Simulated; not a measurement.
Entries from a set of simulations; values are calculated unless marked as measured.

```cif
data_cr2nf2
_symmetry_space_group_name_H-M 'P 1'
_symmetry_Int_Tables_number 1
_cell_length_a 2.9883
_cell_length_b 2.9883
_cell_length_c 22.6208
_cell_angle_alpha 90.000
_cell_angle_beta 90.000
_cell_angle_gamma 120.000
_cell_volume 174.94
loop_
_atom_site_label
_atom_site_type_symbol
_atom_site_fract_x
_atom_site_fract_y
_atom_site_fract_z
_atom_site_occupancy
F1 F 0.33333 0.66667 0.39786 1
Cr2 Cr 0.66667 0.33333 0.45011 1
N3 N 0.00000 0.00000 0.50000 1
Cr4 Cr 0.33333 0.66667 0.54989 1
F5 F 0.66667 0.33333 0.60214 1
_calc_subject 'Cr2NF2 MXene monolayer in a perpendicular field'
_calc_method 'plane-wave DFT, PBE-D3(BJ), built-in PAW (and 1 further level or step)'
_calc_program 'unnamed code'
_calc_settings_of_one_run 'cutoff 420 eV, 18×18×1 k-mesh, smearing width 0.02585 eV, collinear spin, 1 layers, stack Cr2NF2 MXene monolayer, starting moments 0.06 2.51 -0.07 2.51 0.06 μB'
_calc_cost '4 runs, 2 min in all on 2 threads of AMD EPYC 9R45, shared host (the runs of this entry)'
_calc_notes 'In doubt: warnings of the run leave room for a lower electronic state (in some of the runs), so energies may not be the lowest and differences between runs may mislead. The run is spin-polarised, with a total moment of 6.01 μB a cell (absolute 6.18). The program’s warnings: stability check not made and xc potential rough in thin density. The program flags that a lower electronic or magnetic state may exist in some of these runs, so differences between them are in doubt. The MXene’s terminations sit over the metal atoms of its far layer; the site over carbon or nitrogen, which some compounds prefer, was not run.'
_calc_gap_without_field 'none'
_calc_work_function_upper_face '5.19 eV'
_calc_equivalent_conductor_thickness_atoms_held '4.95 Å'
```

[Logs are printed without paths, hosts, clocks, repeated set-up lines and the standing remarks that a program may print on its own settings, such as how far it seeks lower states.]

[Hosts, paths, dates, database ids (printed as entryN), source tags and the programs' standing remarks are cut or masked in the printed files.]

[Maps of the electrostatic potential energy from the program leave out the sawtooth potential of an applied field or a dipole correction, so their vacuum need not be flat; planar profiles and work functions include it.]
